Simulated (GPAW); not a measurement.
# Near-edge structure at the S K edge of TlS (R-3m), part 2 of 3

How does the S K edge of TlS (R-3m) move when the bonds are compressed or stretched?

GPAW 26.7.0; X-ray absorption from dipole matrix elements to empty bands, plane-wave PAW LDA.

So far. Step 2 (The field without a hole): The mesh shows no gap, so the system is treated as a metal and the core electron is put at the Fermi level (neutral cell).

### Step 4. Spectrum with XCH, S atom 3

The holes are 6.9 Å apart. In GPAW the data set carries the hole's charge, so charge=0 means a charged cell and charge=-1 a neutral one. The excited electron is kept in the cell, where it fills the lowest empty states and screens the hole. After the field has converged, empty bands are computed with the density fixed and the dipole matrix elements are summed.

The absorber has 3 Tl at 2.75 Å and 3 Tl at 3.16 Å (distorted octahedral, site symmetry 3m).

xas.py reads:

```python
import numpy as np
from ase import Atoms
from ase.parallel import parprint, paropen
from gpaw import GPAW, PW, FermiDirac, Mixer, MixerDif, setup_paths
from gpaw.test import gen
setup_paths.insert(0, '.')
gen('S', name='fch1s', xcname='LDA', corehole=(1, 0, 1), write_xml=True)
from gpaw.mpi import world
world.barrier()

atoms = Atoms('Tl6S6',
    cell=[[0, 6.93282521, 0],
     [6.00400275, 3.4664126, 0],
     [-2.00133425, -1.15547087, -7.30351667]],
    scaled_positions=[[0, 0.5, 0.5],
     [0.33333333, 0.83333333, 0.5],
     [0.66666667, 0.16666667, 0.5],
     [0, 0, 0],
     [0.33333333, 0.33333333, 0],
     [0.66666667, 0.66666667, 0],
     [0, 0.73510346, 0.20531038],
     [0.33333333, 0.06843679, 0.20531038],
     [0.66666667, 0.40177013, 0.20531038],
     [0, 0.26489654, 0.79468962],
     [0.33333333, 0.59822987, 0.79468962],
     [0.66666667, 0.93156321, 0.79468962]],
    pbc=True)
atoms.calc = calc = GPAW(legacy_gpaw=True, mode=PW(430), xc='LDA', setups={6: 'fch1s'},
    kpts={'size': (3, 3, 3), 'gamma': True}, occupations=FermiDirac(0.1),
    charge=-1, mixer=Mixer(0.1, 5, 50), maxiter=150,
    convergence={'density': 0.0001}, txt='scf.txt')
energy = atoms.get_potential_energy() + calc.get_reference_energy()
ef = calc.get_fermi_level()
out = dict(energy=energy, fermi=ef, forces=atoms.get_forces().tolist())
parprint(f'all-electron energy {energy:.4f} eV, Fermi level {ef:.4f} eV')
ev = np.array([[calc.get_eigenvalues(k, s) for k in range(len(calc.get_ibz_k_points()))] for s in range(calc.get_number_of_spins())])
out['homo'], out['lumo'], out['counts'] = ev[ev < ef].max(), ev[ev > ef].min(), sorted(set((ev < ef).sum((0, 2)).tolist()))
out['filled'] = (ev[:, 0] < ef).sum(1).tolist()

from ase.units import Ha
from gpaw.xas import dipole_matrix_elements
nb = int(calc.get_number_of_electrons() / 2) + 183
top, nb = nb, nb + 8 + nb // 12
nscf = calc.fixed_density(kpts={'size': (4, 4, 3), 'gamma': True}, nbands=nb,
    convergence={'bands': top, 'eigenstates': 1e-5}, maxiter=60, txt='nscf.txt')
cell = atoms.cell.array
ops = [cell.T @ U.T @ np.linalg.inv(cell.T) for U in nscf.wfs.kd.symmetry.op_scc]
E = np.arange(-6, 34, 0.1)
fwhm = np.interp(E, [4, 25], [0.9, 3.5])
Y, X, zero, highest = 0, 0, 1e9, 1e9
for spin in range(nscf.get_number_of_spins()):
    wfs = nscf.wfs
    A = dipole_matrix_elements(wfs.setups[6])
    eps = np.zeros((wfs.kd.nibzkpts, nb))
    d = np.zeros((3, A.shape[1], wfs.kd.nibzkpts, nb), complex)
    for kpt in wfs.kpt_u:
        if kpt.s == spin and 6 in kpt.P_ani:
            eps[kpt.k] = kpt.eps_n * Ha
            d[:, :, kpt.k] = (kpt.weight * wfs.nspins / 2) ** 0.5 * np.inner(A, kpt.P_ani[6])
    world.sum(eps)
    world.sum(d)
    T = np.einsum('amkn,bmkn->abkn', d, d.conj()).real
    T = sum(np.einsum('ai,ijkn,bj->abkn', R, T, R) for R in ops) / len(ops)
    empty = eps > ef
    zero, highest = min(zero, eps[empty].min()), min(highest, eps[:, top - 1].min())
    lines = [(eps, T, empty)] if spin == 0 else lines + [(eps, T, empty)]
for eps, T, empty in lines:
    f = np.einsum('aakn->akn', T).reshape(3, -1)
    x = eps.ravel() - zero
    w = np.interp(x, E, fwhm) / 2.35482
    g = np.exp(-0.5 * ((E[:, None] - x) / w) ** 2) / (w * (2 * np.pi) ** 0.5)
    Y = Y + (f * empty.ravel()) @ g.T
    X = X + (f * ~empty.ravel()) @ g.T
out.update(E=E.round(2).tolist(), xas=Y.tolist(), xes=X.tolist(), zero=zero, valid=highest - zero, nk=len(eps), nb=nb)
for i in range(0, len(E), 10):
    parprint(f'{E[i]:7.2f}', *(f'{v:10.3e}' for v in Y[:, i]))
import json
with paropen('out.json', 'w') as f:
    json.dump(out, f)
```

The run is started by

```bash
$ OMP_NUM_THREADS=1 mpirun -n 2 gpaw python xas.py
```

Numbers of over 12 decimals in the logs are rounded to 6 here.

Output:

```text
Input parameters:
  charge: -1
  convergence: {density: 0.0001}
  kpts: {gamma: True,
         size: (3, 3, 3)}
  maxiter: 150
  mixer: {backend: pulay,
          beta: 0.1,
          method: separate,
          nmaxold: 5,
          weight: 50}
  mode: {ecut: 430.0,
         name: pw}
  occupations: {fixmagmom: False,
                name: fermi-dirac,
                width: 0.1}
  setups: {6: fch1s}

Initialize ...

[... PAW data sets ...]

Reference energy: -3360949.498901  # eV

Spin-paired calculation

[... convergence settings ...]
Symmetries present (total): 1
  [... symmetry matrices ...]

27 k-points: 3 x 3 x 3 Monkhorst-Pack grid
14 k-points in the irreducible part of the Brillouin zone
       k-points in crystal coordinates                weights
   0:     0.00000000    0.00000000    0.00000000          1/27
   1:     0.00000000    0.00000000    0.33333333          2/27
   2:     0.00000000    0.33333333   -0.33333333          2/27
   3:     0.00000000    0.33333333    0.00000000          2/27
   4:     0.00000000    0.33333333    0.33333333          2/27
   5:     0.33333333   -0.33333333   -0.33333333          2/27
   6:     0.33333333   -0.33333333    0.00000000          2/27
   7:     0.33333333   -0.33333333    0.33333333          2/27
   8:     0.33333333    0.00000000   -0.33333333          2/27
   9:     0.33333333    0.00000000    0.00000000          2/27
          ...
  13:     0.33333333    0.33333333    0.33333333          2/27

Wave functions: Plane wave expansion
  Cutoff energy: 430.000 eV
  Number of coefficients (min, max): 6107, 6174
  Pulay-stress correction: 0.000000 eV/Ang^3 (de/decut=0.000000)
  Using FFTW library
  Wavefunction extrapolation:
    Improved wavefunction reuse through dual PAW basis

Occupation numbers: Fermi-Dirac:
  width: 0.1000  # eV

Eigensolver
   Davidson(niter=2)

Densities:
  Coarse grid: 35*35*40 grid
  Fine grid: 70*70*80 grid
  Total Charge: 0.000000

Density mixing:
  Method: separate
  Backend: pulay
  Linear mixing parameter: 0.1
  old densities: 5
  Width of damping distribution: 1.1
  Damping of long wavelength oscillations: 50

[... Hamiltonian set-up ...]
Number of atoms: 12
Number of atomic orbitals: 78
Number of bands in calculation: 73
Number of valence electrons: 115
Bands to converge: occupied

... initialized

Initializing position-dependent things.

Density initialized from atomic densities
Creating initial wave functions:
  73 bands from LCAO basis set

                      Tl

              TlS

       Tl
         S         S
          Tl        Tl
                      S
             Tl
              S

       S

Atomic positions and initial magnetic moments

Positions:
   0 Tl     2.001334    1.155471   -3.651758    ( 0.0000,  0.0000,  0.0000)
   1 Tl     4.002668    4.621883   -3.651758    ( 0.0000,  0.0000,  0.0000)
   2 Tl     0.000000    4.621884   -3.651758    ( 0.0000,  0.0000,  0.0000)
   3 Tl     0.000000    0.000000    0.000000    ( 0.0000,  0.0000,  0.0000)
   4 Tl     2.001334    3.466413    0.000000    ( 0.0000,  0.0000,  0.0000)
   5 Tl     4.002669    6.932825    0.000000    ( 0.0000,  0.0000,  0.0000)
   6 S      4.002668    2.310942   -1.499488    ( 0.0000,  0.0000,  0.0000)
   7 S     -0.000000    2.310942   -1.499488    ( 0.0000,  0.0000,  0.0000)
   8 S      2.001334    5.777354   -1.499488    ( 0.0000,  0.0000,  0.0000)
   9 S     -0.000000   -0.000000   -5.804029    ( 0.0000,  0.0000,  0.0000)
  10 S      2.001334    3.466413   -5.804029    ( 0.0000,  0.0000,  0.0000)
  11 S      4.002669    6.932825   -5.804029    ( 0.0000,  0.0000,  0.0000)

Unit cell:
           periodic     x           y           z      points  spacing
  1. axis:    yes    0.000000    6.932825    0.000000    35     0.1715
  2. axis:    yes    6.004003    3.466413    0.000000    35     0.1654
  3. axis:    yes   -2.001334   -1.155471   -7.303517    40     0.1826

  Lengths:   6.932825   6.932825   7.660405
  Angles:  107.558149  98.675422  60.000000

Effective grid spacing dv^(1/3) = 0.1838

iter:   1   -68.211856
iter:   2   -65.342220   -1.58  -1.23
iter:   3   -62.138849   -1.12  -1.32
iter:   4   -62.042413   -2.45  -1.54
iter:   5   -61.899147   -2.17  -1.63
iter:   6   -61.855831   -3.19  -1.90
iter:   7   -61.853422c  -3.88  -2.27
iter:   8   -61.847158c  -3.79  -2.52
iter:   9   -61.846827c  -4.73  -2.97
iter:  10   -61.846690c  -5.49  -3.08
iter:  11   -61.846695c  -5.30  -3.16
iter:  12   -61.846722c  -5.79  -3.52
iter:  13   -61.846724c  -6.35  -3.69
iter:  14   -61.846705c  -6.54  -3.73
iter:  15   -61.846692c  -6.78  -4.07c
iter:  16   -61.846695c  -7.85c -4.31c

Converged after 16 iterations.

Dipole moment: (0.167300, 0.096591, 0.217677) |e|*Ang

Energy contributions relative to reference atoms: (reference = -3360949.498901)

Kinetic:        +73.623936
Potential:      -74.981324
External:        +0.000000
XC:             -60.790134
Entropy (-ST):   -0.147923
Local:           +0.374789
SIC:             +0.000000
--------------------------
Free energy:    -61.920656
Extrapolated:   -61.846695

Showing only first 2 kpts
 Kpt  Band  Eigenvalues  Occupancy
  0    55      4.36662    1.99999
  0    56      4.41559    1.99999
  0    57      5.68892    0.67298
  0    58      5.89790    0.11807

  1    55      4.37598    1.99999
  1    56      4.43287    1.99999
  1    57      5.72588    0.51898
[...]
Fermi level: 5.62102

No gap
No difference between direct/indirect transitions

Forces in eV/Ang:
  0 Tl   -0.17246   -0.09957   -0.25130
  1 Tl    0.00472    0.19822   -0.24733
  2 Tl    0.17402   -0.09502   -0.24733
  3 Tl    0.56153    0.32420    0.57712
  4 Tl   -0.56360    0.33050    0.61512
  5 Tl    0.00442   -0.65334    0.61512
  6 S     0.02644    0.01526   -0.72716
  7 S    -0.02416    0.01767   -0.38931
  8 S     0.00322   -0.02976   -0.38931
  9 S     0.26714    0.15423    0.16480
 10 S    -0.07017   -0.20362    0.13943
 11 S    -0.21142    0.04104    0.13943
Scalar-relativistic atomic LDA calculation for S (Sulfur, Z=16)
Core hole in 1s state (1s occupation: 1.0)
450 radial gridpoints.
|------------------------------------------------|
|------------------------------------------------|
[... the atom generator's iteration count ...]

Energy contributions:
-------------------------
Kinetic:     +307.027779
XC:           -20.036781
Potential:   -593.463960
-------------------------
Total:       -306.472962

state      eigenvalue         ekin         rmax
-----------------------------------------------
1s^1.0 :   -94.587655   125.271961        0.063
2s^2.0 :    -9.346963    20.537295        0.374
2p^6.0 :    -7.528664    20.376522        0.303
3s^2.0 :    -1.141348     3.532854        1.290
3p^4.0 :    -0.722112     2.839097        1.384
-----------------------------------------------
(units: Bohr and Hartree)

Generating PAW setup
Kinetic energy of the core from tauc = 289.375410
Cutoffs:
rc(s)=1.840
rc(p)=1.850
rc(d)=1.700
rc(vbar)=1.720
rc(comp)=1.430
rc(nct)=1.850

Kinetic energy of the core states: 288.605682
Charge: 1.0
Core electrons: 9.0
Valence electrons: 6.0
Pseudo-core charge: 0.024693
Shape function alpha=4.890
Pseudo-electron charge 6.344591
state    eigenvalue         norm
--------------------------------
3s(2) :    -1.141348     1.235204
*s    :    -0.141348
3p(4) :    -0.722112     0.962372
*p    :     0.277888
*d    :     0.000000
--------------------------------

Diagonalizing with gridspacing h=0.050

state   all-electron     PAW
-------------------------------
3s:      -1.141348    -1.142157
3p:      -0.722112    -0.722797
*d:                   -0.153507
*f:                   -0.016109
-------------------------------
all-electron energy -3361011.3456 eV, Fermi level 5.6210 eV
[...]
31.00  2.615e-06  2.619e-06  2.479e-06
  32.00  2.536e-06  2.542e-06  2.371e-06
  33.00  2.398e-06  2.397e-06  2.173e-06
```

Wall time 12 min (2 MPI ranks of Arm Neoverse V2, shared host); peak memory 0.84 GiB; 25 min of CPU time.

The S K spectrum, S atom 3, excited-electron core hole (neutral cell) (energy from the lowest empty level; intensity scaled to a mean of 1 over the first 20 eV; polarised curves are means over the symmetry-equivalent atoms):

| E (eV) | isotropic | ε ⊥ c | ε ∥ c |
| --- | --- | --- | --- |
| -2.00 | 0.00 | 0.00 | 0.00 |
| -1.25 | 0.00 | 0.00 | 0.00 |
| -0.50 | 0.19 | 0.20 | 0.15 |
| 0.25 | 1.44 | 1.50 | 1.32 |
| 1.00 | 0.67 | 0.61 | 0.78 |
| 1.75 | 0.56 | 0.44 | 0.81 |
| 2.50 | 0.68 | 0.64 | 0.76 |
| 3.25 | 1.27 | 1.39 | 1.02 |
| 4.00 | 1.54 | 1.66 | 1.30 |
| 4.75 | 1.82 | 1.71 | 2.03 |
| 5.50 | 2.41 | 2.37 | 2.49 |
| 6.25 | 1.60 | 1.78 | 1.25 |
| 7.00 | 0.67 | 0.79 | 0.44 |
| 7.75 | 0.32 | 0.33 | 0.31 |
| 8.50 | 0.30 | 0.31 | 0.29 |
| 9.25 | 0.42 | 0.41 | 0.42 |
| 10.00 | 0.52 | 0.48 | 0.60 |
| 10.75 | 0.58 | 0.49 | 0.76 |
| 11.50 | 0.67 | 0.56 | 0.90 |
| 12.25 | 0.82 | 0.76 | 0.93 |
| 13.00 | 0.97 | 1.00 | 0.92 |
| 13.75 | 1.05 | 1.11 | 0.93 |
| 14.50 | 1.06 | 1.11 | 0.95 |
| 15.25 | 1.09 | 1.13 | 1.00 |
| 16.00 | 1.14 | 1.15 | 1.12 |
| 16.75 | 1.15 | 1.11 | 1.22 |
| 17.50 | 1.12 | 1.05 | 1.26 |
| 18.25 | 1.09 | 1.01 | 1.24 |
| 19.00 | 1.07 | 1.01 | 1.20 |
| 19.75 | 1.06 | 1.02 | 1.15 |
| 20.50 | 1.06 | 1.04 | 1.10 |
| 21.25 | 1.09 | 1.10 | 1.08 |
| 22.00 | 1.14 | 1.17 | 1.09 |
| 22.75 | 1.18 | 1.22 | 1.10 |
| 23.50 | 1.18 | 1.23 | 1.08 |
| 24.25 | 1.13 | 1.18 | 1.04 |
| 25.00 | 1.07 | 1.11 | 0.99 |
| 25.75 | 1.02 | 1.05 | 0.96 |
| 26.50 | 1.00 | 1.02 | 0.96 |
| 27.25 | 1.00 | 1.01 | 0.98 |
| 28.00 | 1.01 | 1.02 | 1.01 |
| 28.75 | 1.04 | 1.05 | 1.04 |
| 29.50 | 1.08 | 1.09 | 1.06 |
| 30.25 | 1.10 | 1.11 | 1.07 |
| 31.00 | 1.10 | 1.12 | 1.06 |
| 31.75 | 1.08 | 1.10 | 1.03 |

Main maxima below 24 eV (height): 0.4 eV (1.52), 5.5 eV (2.41), 16.5 eV (1.15) and 23.1 eV (1.19). A K edge sees empty p states on the absorber.

The total-energy difference is 2472.66 eV. One term is added: -16.82 eV, since the hole is spin-paired here and a spin-polarised one costs that much less in the free atom (computed apart). The photon energy is then 2455.84 eV. The functional leaves an error in such absolute values: in the free atom LDA prices this hole 9.1 eV below PBE (computed apart), and PBE is itself good to a few eV.

### Step 5. Supercell without a hole, the energy reference

The cell changes for the next run, so it gets a reference energy of its own.

The cell differs from the one that the last finished run ended in (a 6.933 → 6.718 Å, b 6.933 → 6.718 Å, c 7.660 → 7.423 Å).

scf.py reads:

```python
import numpy as np
from ase import Atoms
from ase.parallel import parprint, paropen
from gpaw import GPAW, PW, FermiDirac, Mixer, MixerDif, setup_paths
from gpaw.test import gen
setup_paths.insert(0, '.')
gen('S', name='nch1s', xcname='LDA', corehole=(1, 0, 0), write_xml=True)
from gpaw.mpi import world
world.barrier()

atoms = Atoms('Tl6S6',
    cell=[[0, 6.71826888, 0],
     [5.81819152, 3.35913444, 0],
     [-1.93939717, -1.11971148, -7.07748823]],
    scaled_positions=[[0, 0.5, 0.5],
     [0.33333333, 0.83333333, 0.5],
     [0.66666667, 0.16666667, 0.5],
     [0, 0, 0],
     [0.33333333, 0.33333333, 0],
     [0.66666667, 0.66666667, 0],
     [0, 0.73510346, 0.20531038],
     [0.33333333, 0.06843679, 0.20531038],
     [0.66666667, 0.40177013, 0.20531038],
     [0, 0.26489654, 0.79468962],
     [0.33333333, 0.59822987, 0.79468962],
     [0.66666667, 0.93156321, 0.79468962]],
    pbc=True)
atoms.calc = calc = GPAW(legacy_gpaw=True, mode=PW(430), xc='LDA', setups={6: 'nch1s'},
    kpts={'size': (3, 3, 3), 'gamma': True}, occupations=FermiDirac(0.1),
    charge=0, mixer=Mixer(0.1, 5, 50), maxiter=150,
    convergence={'density': 0.0001}, txt='scf.txt')
energy = atoms.get_potential_energy() + calc.get_reference_energy()
ef = calc.get_fermi_level()
out = dict(energy=energy, fermi=ef, forces=atoms.get_forces().tolist())
parprint(f'all-electron energy {energy:.4f} eV, Fermi level {ef:.4f} eV')
ev = np.array([[calc.get_eigenvalues(k, s) for k in range(len(calc.get_ibz_k_points()))] for s in range(calc.get_number_of_spins())])
out['homo'], out['lumo'], out['counts'] = ev[ev < ef].max(), ev[ev > ef].min(), sorted(set((ev < ef).sum((0, 2)).tolist()))
out['filled'] = (ev[:, 0] < ef).sum(1).tolist()
import json
with paropen('out.json', 'w') as f:
    json.dump(out, f)
```

The run is started by

```bash
$ OMP_NUM_THREADS=1 mpirun -n 2 gpaw python scf.py
```

Output:

```text
Input parameters:
  convergence: {density: 0.0001}
  kpts: {gamma: True,
         size: (3, 3, 3)}
  maxiter: 150
  mixer: {backend: pulay,
          beta: 0.1,
          method: separate,
          nmaxold: 5,
          weight: 50}
  mode: {ecut: 430.0,
         name: pw}
  occupations: {fixmagmom: False,
                name: fermi-dirac,
                width: 0.1}
  setups: {6: nch1s}

Initialize ...

[...]
3s(2) :    -0.634959     1.191395
*s    :     0.365041
3p(4) :    -0.261139     0.997058
*p    :     0.738861
*d    :     0.000000
--------------------------------

Diagonalizing with gridspacing h=0.050

state   all-electron     PAW
-------------------------------
3s:      -0.634959    -0.635587
3p:      -0.261139    -0.261554
*d:                    0.043150
*f:                    0.074695
-------------------------------
all-electron energy -3363484.2497 eV, Fermi level 6.6095 eV
[key lines of the parts left out:]
Converged after 14 iterations.
Dipole moment: (0.000000, 0.000000, 0.000000) |e|*Ang
Free energy:    -49.748511
Fermi level: 6.60946
```

The job ended after 68 s (2 MPI ranks; peak memory 0.33 GiB; 2.3 min of CPU time).

Reference energy: -3363484.250 eV with the cores included.

### Step 6. Spectrum with XCH, S atom 3

Shorter bonds are expected to push antibonding states and scattering resonances up, and longer ones down; the cell is scaled to test that.

Changed against the first core-hole run: volume scale from 1 to 0.91.

xas.py: that of step 4 with these lines changed.

```diff
@@ -11,5 +11,5 @@
 atoms = Atoms('Tl6S6',
-    cell=[[0, 6.93282521, 0],
-     [6.00400275, 3.4664126, 0],
-     [-2.00133425, -1.15547087, -7.30351667]],
+    cell=[[0, 6.71826888, 0],
+     [5.81819152, 3.35913444, 0],
+     [-1.93939717, -1.11971148, -7.07748823]],
     scaled_positions=[[0, 0.5, 0.5],
@@ -41,3 +41,3 @@
 from gpaw.xas import dipole_matrix_elements
-nb = int(calc.get_number_of_electrons() / 2) + 183
+nb = int(calc.get_number_of_electrons() / 2) + 167
 top, nb = nb, nb + 8 + nb // 12
```

The run is started by

```bash
$ OMP_NUM_THREADS=1 mpirun -n 2 gpaw python xas.py
```

Output:

```text
Input parameters:
  charge: -1
  convergence: {density: 0.0001}
  kpts: {gamma: True,
         size: (3, 3, 3)}
  maxiter: 150
  mixer: {backend: pulay,
          beta: 0.1,
          method: separate,
          nmaxold: 5,
          weight: 50}
  mode: {ecut: 430.0,
         name: pw}
  occupations: {fixmagmom: False,
                name: fermi-dirac,
                width: 0.1}
  setups: {6: fch1s}

Initialize ...

[...]
*p    :     0.277888
*d    :     0.000000
--------------------------------

Diagonalizing with gridspacing h=0.050

state   all-electron     PAW
-------------------------------
3s:      -1.141348    -1.142157
3p:      -0.722112    -0.722797
*d:                   -0.153507
*f:                   -0.016109
-------------------------------
all-electron energy -3361011.2874 eV, Fermi level 6.8856 eV
[...]
32.00  2.629e-06  2.632e-06  2.584e-06
  33.00  2.582e-06  2.590e-06  2.517e-06
[key lines of the parts left out:]
Converged after 16 iterations.
Dipole moment: (0.164549, 0.095003, 0.213207) |e|*Ang
Free energy:    -61.854312
Fermi level: 6.88557
```

The job ended after 10 min (2 MPI ranks; peak memory 0.77 GiB).

| E (eV) | first run | this run |
| --- | --- | --- |
| -2.0 | 0.00 | 0.00 |
| -1.0 | 0.01 | 0.01 |
| 0.0 | 1.02 | 0.88 |
| 1.0 | 0.67 | 0.85 |
| 2.0 | 0.65 | 0.71 |
| 3.0 | 1.01 | 1.10 |
| 4.0 | 1.54 | 1.57 |
| 5.0 | 2.09 | 1.96 |
| 6.0 | 1.99 | 1.94 |
| 7.0 | 0.67 | 0.89 |
| 8.0 | 0.29 | 0.38 |
| 9.0 | 0.37 | 0.39 |
| 10.0 | 0.52 | 0.52 |
| 11.0 | 0.60 | 0.56 |
| 12.0 | 0.77 | 0.68 |
| 13.0 | 0.97 | 0.87 |
| 14.0 | 1.05 | 1.02 |
| 15.0 | 1.07 | 1.04 |
| 16.0 | 1.14 | 1.09 |
| 17.0 | 1.14 | 1.12 |
| 18.0 | 1.09 | 1.08 |
| 19.0 | 1.07 | 1.03 |
| 20.0 | 1.06 | 1.02 |
| 21.0 | 1.08 | 1.01 |
| 22.0 | 1.14 | 1.03 |
| 23.0 | 1.19 | 1.10 |
| 24.0 | 1.15 | 1.16 |
| 25.0 | 1.07 | 1.14 |
| 26.0 | 1.01 | 1.07 |
| 27.0 | 1.00 | 1.01 |
| 28.0 | 1.01 | 0.99 |
| 29.0 | 1.05 | 1.00 |
| 30.0 | 1.09 | 1.03 |
| 31.0 | 1.10 | 1.08 |
| 32.0 | 1.06 | 1.10 |

The scaled spectrum changes by 8 % r.m.s. The highest intensity below 16 eV goes from 5.5 eV (2.41) to 5.5 eV (2.29).

The photon energy of the zero moves by +0.30 eV.

(Part 2 of 3 ends here.)

[Banner, clock and machine lines of the logs are left out without a mark of their own.]

[Logs are printed without paths, hosts, clocks, repeated set-up lines and the standing remarks that a program may print on its own settings, such as how far it seeks lower states.]

[Hosts, paths, dates, database ids (printed as entryN), source tags and the programs' standing remarks are cut or masked in the printed files.]

[Lists of maxima count a maximum above −3 eV only where it reaches 4 % of the highest in the window and stands out from its surroundings by 2 % of it (1.5 % where it reaches 55 %); shoulders and weaker maxima are passed over, and of the rest the first, up to two pre-edge ones and the few strongest are named.]
